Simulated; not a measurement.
# What other settings do to the phonons of Sc2C monolayer

Wanted: the effect of changed and faulty phonon settings on Sc2C monolayer.

Program: an electronic-structure code. Level of theory: DFT PBEsol, scalar-relativistic, plane waves, PAW. Results are calculated unless marked as measured.

## 1. The structure

The cell holds 3 atoms: 1 C and 2 Sc. Its edges and angles: a = 3.276 Å, b = 3.276 Å, c = 28.600 Å, α = 90.0°, β = 90.0°, γ = 120.0°. Vacuum lies along c.

## 2. Phonons on a q mesh

The cell comes from relaxations at this level that are not shown. Stability and thermal properties need the whole zone. Linear response on a 6×6×1 q mesh gives force constants as far as a supercell of that size would.

The input, input.yaml:

```yaml
crystal:
  lattice:
    - [3.2763015977, 0.0, 0.0]
    - [-1.6381507989, 2.8373604141, 0.0]
    - [0.0, 0.0, 28.6]
  atoms:
    - { symbol: C, position: [0.0, 0.0, 0.3496503497] }
    - { symbol: Sc, position: [0.3333333333, 0.6666666667, 0.3918202981] }
    - { symbol: Sc, position: [0.6666666667, 0.3333333333, 0.3074804012] }
  periodic: [true, true, false]
kpoints:
  mp_grid: { grid: [18, 18, 1] }
hamiltonian:
  xc: pbesol
scf:
  occupations: { method: methfessel_paxton, width: 0.15 }
output:
  eigenvalues: true
phonons:
  method: dfpt
  qmesh: [6, 6, 1]
  temperatures: { t_max: 1000, t_step: 50 }
  qpath:
    path:
      - [0.0, 0.0, 0.0]
      - [0.5, 0.0, 0.0]
      - [0.33333333, 0.33333333, 0.0]
      - [0.0, 0.0, 0.0]
    npoints: 10
```

Launch:

```
> dft run input.yaml --threads 8 --pin off --max-ram 14336MiB --backend cpu --events-out ev --progress --plain --runs-dir out
```

Numbers of over 12 decimals in the logs are rounded to 6 here.

The log of the run:

```text
Warning: crystal.symmetry: narrowed to the stabiliser of the run's FFT grids — unitary ops 12 → 6. A phonons.method: dfpt run fills in the rows of the dynamical matrix that it does not solve by its symmetry operations, which is exact only for operations that map its FFT grids onto themselves: filled in by any other, the frequencies could depend on the order in which like atoms are typed, or, by more than the grids' own error, on where the crystal sits among the grids' points. Excluded: 6 operations. The run can therefore solve more perturbations, solve them on more k-points, or both, and cost more. [rest of the remark cut]
Engine: dft, aarch64-unknown-linux-gnu
Pseudopotentials: kind: paw
Pseudopotential: C, paw, valence charge 4, recommended cutoff 420 eV (normal), C.paw
Pseudopotential: Sc, paw, valence charge 11, recommended cutoff 420 eV (normal), Sc.paw
Functional definition: PBEsol
  exchange = pbesol_x
  correlation = pbesol_c
Crystal: 3 atoms, lattice volume = 265.867 Å³
Basis set: ecut = 420 eV, 5303 PW (Γ), exchange–correlation on 48×48×384 points (8 copies of the dense FFT grid, shifted against one another)
Bands: 17, of which v1, the nominal top of the filled ones, is band 13 counted from 1 (12 counted from 0)
Symmetry: 12 space group operations
k-points: 37 of 324 (irreducible under 6 space group operations, time reversal used)
Non-local potential: C, projectors of the file, l = 0: 2, l = 1: 2, l = 2: 1
Non-local potential: Sc, projectors of the file, l = 0: 3, l = 1: 2, l = 2: 3, l = 3: 1
PAW form: soft (Blöchl's): semilocal exchange-correlation on the pseudo side does not see the compensation charge
PAW frozen core: C, regenerated for the run's functional, and the local potential with it (the file was generated under x = pbe(κ = 0.804, μ = 0.219515), c = pbe(β = 0.066725))
PAW frozen core: Sc, regenerated for the run's functional, and the local potential with it (the file was generated under x = pbe(κ = 0.804, μ = 0.219515), c = pbe(β = 0.066725))
PAW one-centre angular grid: C, 110 points (default); XC on 64 Gauss nodes
PAW one-centre angular grid: Sc, 590 points (default); XC on 64 Gauss nodes
Initial density: superposition of atomic densities (neutral atoms: chi_scale 0, normalization atom), corrected by the library's trained network
Initial wavefunctions: pseudopotential atomic-orbital guess
Functional: x = pbesol(κ = 0.804, μ = 0.123457), c = pbesol(β = 0.046)
SCF iter   1: F=—  HF=-4469.630650 eV  |F-HF|=—  |Δ(HF+E_count)|=         —  Δρ=3.80e-3  dr2=8.51e-2  ethr=1.77e-3  ⟨swp⟩=8.1  Hψ=4000  notcnv=0
preconditioner: auto → LDOS  [metal: Δε(μ)=0.022 eV  Ē_g=4.822 eV  σ=0.150 eV  W_gap=0.12  n_scr=16 (ndim 8)  ℏωp=7.2 eV  f_vac=0.725  D(μ)=2.96/eV (n_scr^D=12)  β→1.0]
SCF iter   2: F=—  HF=-4469.623475 eV  |F-HF|=—  |Δ(HF+E_count)|=   7.17e-3  S|Δr|=    0.00e0  Δρ=2.79e-3  dr2=2.64e-2  ethr=3.27e-4  ⟨swp⟩=3.1  Hψ=1419  notcnv=0
SCF iter   3: F=—  HF=-4469.619505 eV  |F-HF|=—  |Δ(HF+E_count)|=   3.97e-3  S|Δr|=    0.00e0  Δρ=6.21e-4  dr2=1.30e-3  ethr=1.02e-4  ⟨swp⟩=2.6  Hψ=924  notcnv=0
SCF iter   4: F=—  HF=-4469.619569 eV  |F-HF|=—  |Δ(HF+E_count)|=   6.37e-5  S|Δr|=    0.00e0  Δρ=1.45e-4  dr2=1.07e-4  ethr=5.00e-6  ⟨swp⟩=3.2  Hψ=1068  notcnv=0
SCF iter   5: F=—  HF=-4469.619616 eV  |F-HF|=—  |Δ(HF+E_count)|=   4.68e-5  S|Δr|=    0.00e0  Δρ=6.75e-5  dr2=3.03e-5  ethr=4.11e-7  ⟨swp⟩=3.5  Hψ=1271  notcnv=0
SCF iter   6: F=—  HF=-4469.619616 eV  |F-HF|=—  |Δ(HF+E_count)|=   1.71e-7  S|Δr|=    0.00e0  Δρ=1.65e-5  dr2=2.78e-6  ethr=1.17e-7  ⟨swp⟩=2.5  Hψ=1163  notcnv=0
SCF iter   7: F=—  HF=-4469.619615 eV  |F-HF|=—  |Δ(HF+E_count)|=   1.58e-6  S|Δr|=    0.00e0  Δρ=1.20e-5  dr2=7.29e-7  ethr=1.07e-8  ⟨swp⟩=2.9  Hψ=1243  notcnv=0
SCF iter   8: F=—  HF=-4469.619615 eV  |F-HF|=—  |Δ(HF+E_count)|=   3.05e-8  S|Δr|=    0.00e0  Δρ=2.42e-6  dr2=1.91e-8  ethr=2.81e-9  ⟨swp⟩=2.4  Hψ=1103  notcnv=0
SCF iter   9: F=—  HF=-4469.619615 eV  |F-HF|=—  |Δ(HF+E_count)|=   6.37e-8  S|Δr|=    0.00e0  Δρ=8.95e-7  dr2=2.49e-9  ethr=7.33e-11  ⟨swp⟩=3.6  Hψ=1471  notcnv=0
SCF iter  10: F=—  HF=-4469.619615 eV  |F-HF|=—  |Δ(HF+E_count)|=   6.42e-9  S|Δr|=    0.00e0  Δρ=1.42e-7  dr2=5.41e-11  ethr=9.59e-12  ⟨swp⟩=3.2  Hψ=1336  notcnv=0
SCF iter  11: F=-4469.619615 eV  HF=-4469.619615 eV  |F-HF|=5.00e-11  |Δ(HF+E_count)|=  4.26e-10  S|Δr|=    0.00e0  Δρ=3.88e-8  dr2=3.23e-12  ethr=1.00e-12  ⟨swp⟩=11.9  Hψ=4488  notcnv=0
SCF 1 converged in 11 iterations: F = -4469.619615 eV  dr2 = 3.23e-12
  greatest PAW one-centre occupation: 0.998 electrons in one spin orbital (limit 2), on the Sc atom at site 2 (counted from 0), in its partial waves of l = 0
phonons: the bands overlap, so this run is a metal and interpolates without the dipole-dipole term. If the crystal is really an insulator or semiconductor, its LO-TO splitting is missing
NSCF: frozen V_eff on 37 k-points
WARN: eigensolver did not converge in 5 slots of this pass, the one above among them; of largest residual over every band (k=35): 1 band(s) unlocked (lowest unlocked band 16, counted from 0; max residual 1.08e-4 eV among the unlocked bands, 1.08e-4 eV over every band); of lowest unlocked band (k=5): band 16
NSCF: frozen V_eff on 91 k-points
DFPT response loops at q = (0, 0, 0) (fractional): preconditioner auto → none (partly filled bands, converged f_vac=0.720); β = 0.50; Broyden in place of MSR1
NSCF: frozen V_eff on 342 k-points
DFPT response loops at q = (0, 0.166667, 0) (fractional): mixed as the last ones told, above
NSCF: frozen V_eff on 342 k-points
DFPT response loops at q = (0, 0.333333, 0) (fractional): mixed as the last ones told, above
NSCF: frozen V_eff on 182 k-points
DFPT response loops at q = (0, -0.5, 0) (fractional): mixed as the last ones told, above
NSCF: frozen V_eff on 648 k-points
DFPT response loops at q = (0.166667, 0.166667, 0) (fractional): mixed as the last ones told, above
NSCF: frozen V_eff on 648 k-points
DFPT response loops at q = (0.166667, 0.333333, 0) (fractional): mixed as the last ones told, above
NSCF: frozen V_eff on 342 k-points
DFPT response loops at q = (0.333333, 0.333333, 0) (fractional): mixed as the last ones told, above
SCF converged after 11 iterations
Stability not checked: this state was not tested for a lower state beside it, because cold or Methfessel-Paxton smearing, or corrected tetrahedra, fill the levels in a way that the test cannot read (fill_not_monotonic; see scf.lower_state_search)
Free energy (F): -4469.619615 eV
Harris-Foulkes:  -4469.619615 eV  (|F-HF|=5.00e-11)
Internal energy: -4469.623717 eV  (E = F + TS)
E sigma→0 (E₀):  -4469.620640 eV
Entropy (-TS):   0.004102 eV (1.367 meV/atom)
Fermi energy:    -4.150064 eV
--- Per-component energies (eV) ---
  E_band       = -670.746769
  E_kinetic    = 612.575704
  E_local      = -39564.893252  (includes V_loc(G=0)·N_el)
  E_nonlocal   = 194.588039
  E_hartree    = 19321.278282
  E_xc         = -255.066203
  E_vxc        = -317.373043  (∫ρ·V_xc dr)
  E_paw        = -1959.007386  (= ΣΔE_a)
  E_vpaw       = -238.200989  (= ΣTr[D̂ρ^β])
  E_aug_tail   = 0.000031  (compensation charges beyond the density's cutoff)
  E_ewald      = 17180.621918
  E_core_change = 0.279151  (= ΣΔE_core)
  E_smearing   = 0.004102  (= −TS)
  E_closure    = 0.000000  (closes the sum)
  Σ components = -4469.619615   (vs F -4469.619615, Δ=0.00e0)
--- Band table (eV; the first three rows and the last of 37) ---
  k-point 0: bands = [... 9 lower, -8.5836, -5.8222, -5.8222, -5.2133, -4.4928, -2.7805, -2.5219, -2.5219]
  k-point 1: bands = [... 9 lower, -8.5205, -5.9860, -5.8135, -5.0865, -4.4751, -2.7643, -2.6125, -2.4804]
  k-point 2: bands = [... 9 lower, -8.3373, -6.3069, -5.7913, -4.8696, -4.4176, -2.8952, -2.6870, -2.3619]
  k-point 36: bands = [... 9 lower, -7.0775, -7.0775, -6.2325, -3.6097, -3.6097, -3.5332, -2.3140, -1.2598]
--- Phonons (Γ-DFPT): 6 representative perturbations + reference (Σ response iterations 32) ---
  ASR residual: 6.920e-5 → 0.000e0 eV/Å²; symmetrization residual: 5.606e-6 eV/Å²
  The last average, over the group as it would stand without the narrowing to the FFT grids, took up to 4.679e-6 eV/Å² of the zone centre's force constants
  ASR residual per site (eV/Å²): 1.92e-5 5.98e-5 6.92e-5
  Γ frequencies (cm⁻¹): 0.00 0.00 0.00 216.22 216.22 294.13 300.94 495.98 495.98
--- Phonons (arbitrary-q DFPT): 7 irreducible q on the 6×6×1 mesh ---
  q = [0.0000, 0.0000, 0.0000] (star 1, of the zone-centre solve; hermiticity 1.17e-6, symmetrization 5.74e-11, taken by the last average 4.88e-7): -0.00 0.00 0.00 216.22 216.22 294.13 300.94 495.98 495.98
  q = [0.0000, 0.1667, 0.0000] (star 6, 9 solved perturbations on 171 of 324 k-point pairs; hermiticity 1.65e-6, symmetrization 4.55e-10, taken by the last average 4.88e-7): 41.40 89.92 129.30 218.44 222.67 294.56 382.05 489.89 496.74
  q = [0.0000, 0.3333, 0.0000] (star 6, 9 solved perturbations on 171 of 324 k-point pairs; hermiticity 1.84e-6, symmetrization 2.86e-10, taken by the last average 4.54e-7): 121.89 159.40 178.01 215.69 234.69 298.59 429.49 486.52 538.29
  q = [0.0000, -0.5000, 0.0000] (star 3, 9 solved perturbations on 91 of 324 k-point pairs; hermiticity 1.10e-6, symmetrization 1.51e-10, taken by the last average 3.49e-7): 158.50 197.99 203.30 212.36 259.47 280.57 425.52 490.59 574.38
  q = [0.1667, 0.1667, 0.0000] (star 6, 6 solved perturbations in 1485 linear systems a pass and spin channel, the states on 324 of 324 k-point pairs; hermiticity 3.80e-7, symmetrization 5.29e-10, taken by the last average 4.20e-7): 98.77 153.22 174.32 221.63 231.55 297.07 414.79 491.95 518.52
  q = [0.1667, 0.3333, 0.0000] (star 12, 9 solved perturbations on 324 of 324 k-point pairs: no pair is spared here; hermiticity 7.22e-7, symmetrization 0.00e0, taken by the last average 3.62e-7): 160.41 197.83 204.71 222.49 243.41 286.79 427.93 500.52 551.96
  q = [0.3333, 0.3333, 0.0000] (star 2, 6 solved perturbations in 705 linear systems a pass and spin channel, the states on 171 of 324 k-point pairs; hermiticity 1.29e-6, symmetrization 6.32e-8, taken by the last average 3.93e-7): 191.70 215.63 215.63 239.43 239.43 283.87 414.69 529.83 529.83
  sum rule: each row above includes the acoustic sum rule's correction from the zone centre's row sums; it moved no ω² by more than (0.66 cm⁻¹)²
  mesh force constants: q→R imaginary residual 1.45e-18; ASR residual 6.920e-5 → 0.000e0 eV/Å²; symmetrization residual 5.329e-15 eV/Å²
  interpolated dispersion: 31 rows × 9 modes
  density of states and harmonic sums: on the 24×24×1 q-mesh, interpolated from the force constants of a 6×6×1 supercell (no non-analytic term)
  largest difference from the sums on the solved wave vectors: F 2.46e-2 eV, S 3.13e-5 and C_V 6.73e-6 eV/K
  zero-point energy: 0.164504 eV/cell   skipped modes (ω ≤ 0): 3   left out of the sums: 5.79e-4 of the cell's modes: C_V's classical limit lies that fraction below 3 k_B per atom; for a crystal, a wire or a layer, F and S can be off by more, and a phonons.interpolated_qmesh denser along its periods is the remedy for the sampling
```

Run time: 9.8 min. Hardware: 8 threads of Arm Neoverse V2, shared host; peak memory 3.4 GiB; 76 min of CPU time.

Numbers from this step:

```
gap on the k-mesh                                          : 0 eV
sum-rule residual before enforcement                       : 6.92e-5 eV/Å²
lowest frequency on the path                               : 0 cm⁻¹
point group                                                : -3m
highest frequency on the path or at a solved wavevector    : 574.4 cm⁻¹
mean frequency                                             : 295 cm⁻¹
area per atom                                              : 3.099 Å²
highest optical mode at the zone centre (no LO-TO term)    : 496.0 cm⁻¹
lowest optical zone-centre mode                            : 216.2 cm⁻¹
lowest mode on the q mesh (acoustic modes at Γ apart)      : 41.4 cm⁻¹
zero-point energy per atom                                 : 54.83 meV
heat capacity at 300 K                                     : 20.71 J/(mol atoms K)
vibrational entropy at 300 K                               : 22.22 J/(mol atoms K)
edges of the widest gap between branches, on path and mesh : 430.4, 486.2 cm⁻¹
```

Frequencies (cm⁻¹) solved at each irreducible wavevector; negative means imaginary. Frequencies by wavevector, by row:

| q in reciprocal lattice units | star | mode 1 | mode 2 | mode 3 | mode 4 | mode 5 | mode 6 | mode 7 | mode 8 | mode 9 |
| --- | --- | --- | --- | --- | --- | --- | --- | --- | --- | --- |
| 0 0 0 | 1 | 0 | 0 | 0 | 216.2 | 216.2 | 294.1 | 300.9 | 496 | 496 |
| 0 0.1667 0 | 6 | 41.4 | 89.9 | 129.3 | 218.4 | 222.7 | 294.6 | 382.1 | 489.9 | 496.7 |
| 0 0.3333 0 | 6 | 121.9 | 159.4 | 178 | 215.7 | 234.7 | 298.6 | 429.5 | 486.5 | 538.3 |
| 0 -0.5 0 | 3 | 158.5 | 198 | 203.3 | 212.4 | 259.5 | 280.6 | 425.5 | 490.6 | 574.4 |
| 0.1667 0.1667 0 | 6 | 98.8 | 153.2 | 174.3 | 221.6 | 231.6 | 297.1 | 414.8 | 491.9 | 518.5 |
| 0.1667 0.3333 0 | 12 | 160.4 | 197.8 | 204.7 | 222.5 | 243.4 | 286.8 | 427.9 | 500.5 | 552 |
| 0.3333 0.3333 0 | 2 | 191.7 | 215.6 | 215.6 | 239.4 | 239.4 | 283.9 | 414.7 | 529.8 | 529.8 |

Symmetry leaves 7 wavevectors to solve. The lowest mode among them, the acoustic zeros apart, lies at q = (0, 0.167, 0) and is real, 41.4 cm⁻¹.

(Part 1 of 2 ends here.)

[Logs are printed without paths, hosts, clocks, repeated set-up lines and the standing remarks that a program may print on its own settings, such as how far it seeks lower states.]

[Hosts, paths, dates, database ids (printed as entryN), source tags and the programs' standing remarks are cut or masked in the printed files.]
